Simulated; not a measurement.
Computed results, one entry a study.

Mg2As2Pb: relaxing a made-up structure. Symmetry: P-3m1, No. 164, trigonal system. The conventional cell has a = 4.420 Å, b = 4.420 Å, c = 7.250 Å, α = 90.00°, β = 90.00°, γ = 120.00°. Nearest to Pb lie 6 As at 3.17 Å. As has 4 Mg at 2.66 to 2.72 Å and 3 Pb at 3.17 Å nearest. Nearest to Mg lie 4 As at 2.66 to 2.72 Å. Farther neighbours are not listed. The calculation used DFT, r2SCAN, plane-wave PAW, files of the set soft_1, scalar-relativistic, no spin, cell and ions relaxed at zero pressure; PAW set soft_1, with cutoff 500 eV, 7×7×4 k-mesh, Fermi-Dirac occupations, smearing width 0.05 eV, PAW set soft 1. The space group, relaxed is P-3m1, the conventional cell is a = 4.420, b = 4.420, c = 7.250 Å; α = 90.0°, β = 90.0°, γ = 120.0° and the volume per atom is 24.53 Å³ (guess 22.77). It took 1 run, 14 s in all on 4 threads of Intel Xeon Platinum 8488C (Sapphire Rapids), shared host (the runs of this entry). Mg2As2Pb relaxes to P-3m1 with a = 4.420, b = 4.420 and c = 7.250 Å. The guessed volume was 7 % too small. Spin-orbit coupling is left out, which can matter for elements this heavy.

```
Pb As Mg
1.0
     4.41984    0.00000    0.00000
    -2.20992    3.82769    0.00000
     0.00000    0.00000    7.25046
Pb As Mg
1 2 2
Direct
  0.00000 0.00000 0.00000
  0.66667 0.33333 0.73952
  0.33333 0.66667 0.26048
  0.66667 0.33333 0.36437
  0.33333 0.66667 0.63563
```

[Logs are printed without paths, hosts, clocks, repeated set-up lines and the standing remarks that a program may print on its own settings, such as how far it seeks lower states.]

[Hosts, paths, dates, database ids (printed as entryN), source tags and the programs' standing remarks are cut or masked in the printed files.]
